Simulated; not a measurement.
# Re-Rh stack of (100) layers: electron–phonon coupling and resistivity

How good a conductor is Re-Rh stack of (100) layers when only phonons scatter, and how much computing does the answer need?

Calculated with an electronic-structure code; DFT PBEsol, scalar-relativistic, plane waves, PAW; PAW set soft_1.

Most raw output is cut from this account.

### 1. The structure

The cell holds 2 atoms: 1 Re and 1 Rh. Cell: a = 2.687 Å, b = 2.687 Å, c = 12.900 Å, α = 90.0°, β = 90.0°, γ = 90.0°. Vacuum lies along c.

### 2. Rough relaxation

Large forces or a large pressure at the start call for a first relaxation with loose thresholds.

File input.yaml:

```yaml
crystal:
  lattice:
    - [2.68701, 0.0, 0.0]
    - [0.0, 2.68701, 0.0]
    - [0.0, 0.0, 12.9]
  atoms:
    - { symbol: Re, position: [0.0, 0.0, 0.42635659] }
    - { symbol: Rh, position: [0.5, 0.5, 0.57364341] }
  periodic: [true, true, false]
kpoints:
  mp_grid: { grid: [8, 8, 1] }
hamiltonian:
  xc: pbesol
  pseudopotentials: { kind: paw, paw: { folder: soft_1 }, xc_functional: pbe }
scf:
  occupations: { method: gaussian, width: 0.1 }
output:
  forces: true
  stress: true
  eigenvalues: true
relax:
  adjacent_minimum: "off"
  f_tol: 0.05
  max_steps: 80
  cell: { stress_2d_tol: 0.02 }
```

Started as:

```sh
dft run input.yaml --threads 4 --pin off --max-ram 12288MiB --backend cpu --events-out ev --progress --plain --runs-dir out
```

Run time: 16 s. Hardware: 4 threads of Arm Neoverse V2, shared host; peak memory 0.47 GiB; 59 s of CPU time.

Relaxation path:

| step | energy less that of the first step (eV) | largest force component (eV/Å) | volume (Å³) |
| --- | --- | --- | --- |
| 1 | 0.0000 | 1.9331 | 199.27 |
| 2 | 0.1969 | 3.8668 | 183.33 |
| 3 | -0.2228 | 0.7573 | 193.30 |
| 4 | -0.2473 | 0.2054 | 192.30 |
| 5 | -0.2512 | 0.0394 | 193.47 |
| 6 | -0.2517 | 0.0081 | 194.24 |
| 7 | -0.2518 | 0.0006 | 194.35 |
| 8* | -0.2513 | 0.0009 | 194.35 |

Relaxation steps marked * repeat the geometry before them on a plane-wave basis chosen anew for their cell, so energy and pressure can jump there. Relaxation step 2 was tried and not accepted.

Forces are held to the 8 operations that the run works with; a distortion that breaks them can't arise in this run.

| cell as run | before | after | change |
| --- | --- | --- | --- |
| a (Å) | 2.687 | 2.654 | -1.2 % |
| b (Å) | 2.687 | 2.654 | -1.2 % |

The atoms that moved most (Å, along periodic axes as changes of fractional coordinates times the final cell, across vacuum about the mean position):

| atom | dx | dy | dz | length |
| --- | --- | --- | --- | --- |
| Re1 | 0.000 | 0.000 | 0.088 | 0.088 |
| Rh2 | 0.000 | 0.000 | -0.088 | 0.088 |

Final coordinates:

```
Re Rh
1.0
     2.65362    0.00000    0.00000
     0.00000    2.65362    0.00000
     0.00000    0.00000   27.60000
Re Rh
1 1
Direct
  0.00000 0.00000 0.20247
  0.50000 0.50000 0.26493
```

Numbers from this step:

```yaml
metallic_on_mesh: yes
gap_on_the_k_mesh: 0 eV
```

The relaxation ends with a largest force component of 9.1e-4 eV/Å.

### 3. Relaxation

Lattice constant and positions set the bands and the force constants, so the cell is relaxed first.

input.yaml, the sections that differ from step 2:

```yaml
crystal:
  lattice:
    - [2.6536211874, 0.0, 0.0]
    - [0.0, 2.6536211874, 0.0]
    - [0.0, 0.0, 27.599999956]
  atoms:
    - { symbol: Re, position: [0.0, 0.0, 0.2024662509] }
    - { symbol: Rh, position: [0.5, 0.5, 0.2649250542] }
  periodic: [true, true, false]
kpoints:
  mp_grid: { grid: [12, 12, 1] }
relax:
  adjacent_minimum: "off"
  f_tol: 0.005
  max_steps: 80
  cell: { stress_2d_tol: 0.02 }
# hamiltonian, scf, output: as in step 2
```

The job ended after 20 s (4 threads; peak memory 0.51 GiB).

The steps of the relaxation:

```csv
step,energy less that of the first step (eV),largest force component (eV/Å),volume (Å³)
1,0.0000,0.1789,194.35
2,-0.0038,0.0161,192.70
3,-0.0041,0.0291,191.92
4,-0.0041,0.0062,192.08
5,-0.0041,0.0001,192.09
6,-0.0039,0.0003,192.09
```

The log counts 1 steps on a newly chosen plane-wave basis, not all of them marked here; energy and pressure can jump at such steps.

```csv
cell as run,before,after,change
a (Å),2.654,2.638,-0.6 %
b (Å),2.654,2.638,-0.6 %
```

The atoms that moved most (Å, along periodic axes as changes of fractional coordinates times the final cell, across vacuum about the mean position):

```csv
atom,dx,dy,dz,length
Re1,0.000,0.000,-0.016,0.016
Rh2,0.000,0.000,0.016,0.016
```

Final coordinates:

```xyz
2
Lattice="2.6381 0.0000 0.0000 0.0000 2.6381 0.0000 0.0000 0.0000 27.6000" Properties=species:S:1:pos:R:3
Re    0.0000    0.0000    5.5722
Rh    1.3191    1.3191    7.3278
```

The relaxation ends with a largest force component of 2.5e-4 eV/Å.

### 4. Tight relaxation

Residual forces and stress shift phonon frequencies, so the cell is relaxed again, with tight thresholds and the mesh and smearing of this input.

input.yaml, the sections that differ from step 3:

```yaml
crystal:
  lattice:
    - [2.638148558, 0.0, 0.0]
    - [0.0, 2.638148558, 0.0]
    - [0.0, 0.0, 27.599999956]
  atoms:
    - { symbol: Re, position: [0.0, 0.0, 0.20189056] }
    - { symbol: Rh, position: [0.5, 0.5, 0.2655007451] }
  periodic: [true, true, false]
scf:
  occupations: { method: methfessel_paxton, width: 0.2 }
relax:
  adjacent_minimum: "off"
  f_tol: 0.001
  max_steps: 60
  cell: { stress_2d_tol: 0.002 }
# kpoints, hamiltonian, output: as in step 3
```

It took 14 s on 4 threads; peak memory 0.51 GiB; 53 s of CPU time.

Little changed from the start: no atom moved by 0.005 Å and no cell edge by 0.1 %.

### 5. Phonons by linear response: q 2×2×1, k 6×6×1

Before any scattering is computed, the phonons show whether the structure is a minimum.

input.yaml, the sections that differ from step 4:

```yaml
crystal:
  lattice:
    - [2.6381304369, 0.0, 0.0]
    - [0.0, 2.6381304369, 0.0]
    - [0.0, 0.0, 27.599999956]
  atoms:
    - { symbol: Re, position: [0.0, 0.0, 0.2018958921] }
    - { symbol: Rh, position: [0.5, 0.5, 0.265495413] }
  periodic: [true, true, false]
kpoints:
  mp_grid: { grid: [6, 6, 1] }
output:
  eigenvalues: true
phonons:
  method: dfpt
  qmesh: [2, 2, 1]
  temperatures: { t_max: 1000, t_step: 50 }
  qpath:
    path: [[0.0, 0.0, 0.0], [0.0, 0.5, 0.0], [0.5, 0.5, 0.0], [0.0, 0.0, 0.0]]
    npoints: 10
# hamiltonian, scf: as in step 4
# relax: removed
```

It took 28 s on 4 threads; peak memory 0.7 GiB.

Numbers from this step:

- share of imaginary modes in the plain interpolation between solved wavevectors: 0.1043
- highest frequency, solved or plainly interpolated: 258.7 cm⁻¹

Solved on the 2×2×1 mesh alone; all other wavevectors are interpolated. Phonon branches along the path, in cm⁻¹:

```csv
point,branch 1,branch 2,branch 3,branch 4,branch 5,branch 6
Γ,0,0,0,157,157,221
halfway,-48,50,101,146,212,227
X,-80,103,112,141,234,259
halfway,12,94,126,202,226,254
M,82,82,140,217,250,250
halfway,40,72,108,205,207,227
Γ,0,0,0,157,157,221
```

Lowest modes at the softest wavevector of the mesh. Modes at q = (0.500, 0.000, 0.000), with each element's share of the kinetic energy (negative means imaginary):

```
mode  frequency (cm⁻¹)  Re %  Rh %
   1             -80.1   100     0
   2             103.0    68    32
   3             111.8    89    11
   4             141.0     0   100
   5             234.0    32    68
   6             258.7    11    89
```

Displacements in mode 1 (-80.1 cm⁻¹), the largest set to 1, in the home cell:
```
Re1 0.00 1.00 0.00
Rh2 0.00 0.00 0.00
```

Displacements in mode 3 (111.8 cm⁻¹), the largest set to 1, in the home cell:
```
Re1 0.00 0.00 1.00
Rh2 0.47 0.00 0.00
```

Among the solved wavevectors the lowest mode, translations apart, is -80.1 cm⁻¹, imaginary.

### 6. Lattice stability: q 3×3×1, k 9×9×1

An imaginary mode on so few k-points may come from the sampling, so the phonons are repeated with another q and k mesh.

Edit input.yaml of step 5 so:

```diff
@@ -10,3 +10,3 @@
 kpoints:
-  mp_grid: { grid: [6, 6, 1] }
+  mp_grid: { grid: [9, 9, 1] }
 hamiltonian:
@@ -20,3 +20,3 @@
   method: dfpt
-  qmesh: [2, 2, 1]
+  qmesh: [3, 3, 1]
   temperatures: { t_max: 1000, t_step: 50 }
```

Wall time 70 s (4 threads); peak memory 1.1 GiB.

Numbers from this step:

| Property | Result |
| --- | --- |
| zero point energy | 0.05711 eV/cell |
| share of imaginary modes in the plain interpolation between solved wavevectors | 0 |
| highest frequency, solved or plainly interpolated | 260.2 cm⁻¹ |

Solved on the 3×3×1 mesh alone; all other wavevectors are interpolated. Phonon branches along the path, in cm⁻¹:

| point | branch 1 | branch 2 | branch 3 | branch 4 | branch 5 | branch 6 |
| --- | --- | --- | --- | --- | --- | --- |
| Γ | 0 | 0 | 0 | 166 | 166 | 223 |
| halfway | 38 | 59 | 121 | 153 | 212 | 228 |
| X | 80 | 106 | 125 | 126 | 239 | 260 |
| halfway | 106 | 130 | 135 | 189 | 223 | 252 |
| M | 122 | 154 | 154 | 187 | 243 | 243 |
| halfway | 52 | 125 | 127 | 199 | 203 | 228 |
| Γ | 0 | 0 | 0 | 166 | 166 | 223 |

Lowest modes at the softest wavevector of the mesh. The modes at q = (0.000, 0.333, 0.000) (shares of kinetic energy by element, %):

```
mode  frequency (cm⁻¹)  Re %  Rh %
   1              55.4    76    24
   2              79.6    71    29
   3             131.4    74    26
   4             142.7    24    76
   5             228.2    37    63
   6             240.2    18    82
```

Displacements in mode 1 (55.4 cm⁻¹), the largest set to 1, in the home cell (x, y, z of the real part, then of the imaginary part):
```
Re1  0.95  0.00  0.00 -0.30  0.00  0.00
Rh2  0.56  0.00  0.00  0.51  0.00  0.00
```

Displacements in mode 4 (142.7 cm⁻¹), the largest set to 1, in the home cell (x, y, z of the real part, then of the imaginary part):
```
Re1 -0.24  0.00  0.00  0.35  0.00  0.00
Rh2  1.00  0.00  0.00  0.08  0.00  0.00
```

Among the solved wavevectors the lowest mode, translations apart, is 55.4 cm⁻¹, so these are real on this k mesh. This mesh lacks the wavevector at which the coarser one was unstable.

### 7. Resistivity: q 3×3×1, k 9×9×1, scattering 12×12×1

Phonons, couplings and the Boltzmann equation in one run.

Edit input.yaml of step 6 so:

```diff
@@ -25 +25,5 @@
     npoints: 10
+  electrical_resistivity:
+    mesh: [12, 12, 1]
+    temperatures: [20.0, 50.0, 77.0, 100.0, 150.0, 200.0, 300.0, 400.0, 600.0, 800.0]
+  superconductivity: { mesh: [12, 12, 1] }
```

Elapsed: 1.7 min, on 4 threads; peak memory 2 GiB.

This step gave:

| Item | Value |
| --- | --- |
| cell height | 27.6 Å |
| sheet resistance 300K | 267.8 Ω/square, mean in the plane |
| resistivity at 300 K | 73.93 μΩ cm, mean of the axes, of the whole cell with its vacuum |
| coupling constant λ | 0.2331 |
| density of states at the Fermi level | 0.8079 states/eV a spin and cell |
| log mean phonon energy ħω_log | 13.14 meV |
| transport coupling constant λ_tr | 0.2839, 0.2839, 0 (xx, yy, zz) |
| Drude plasma energy | 2.119, 2.119, 0 eV (xx, yy, zz), of the whole cell with its vacuum |
| second-moment phonon energy ħω₂ | 17.05 meV |
| coupling λ by branch | 0.0865, 0.0394, 0.0368, 0.0368, 0.0195, 0.0142 (branches by rank of frequency) |

Some states were left unconverged by the eigensolver. By its own test the run is not converged in the mesh. λ = 0.233 and 268 Ω per square at 300 K. The run's own test puts 13 % between its two finest meshes on the component of the resistivity at 300 K that moves most, so it is not converged. A coarser mesh gave an imaginary mode at a wavevector that this mesh lacks.

(Continued in part 2 of 2.)

[Logs are printed without paths, hosts, clocks, repeated set-up lines and the standing remarks that a program may print on its own settings, such as how far it seeks lower states.]

[Hosts, paths, dates, database ids (printed as entryN), source tags and the programs' standing remarks are cut or masked in the printed files.]
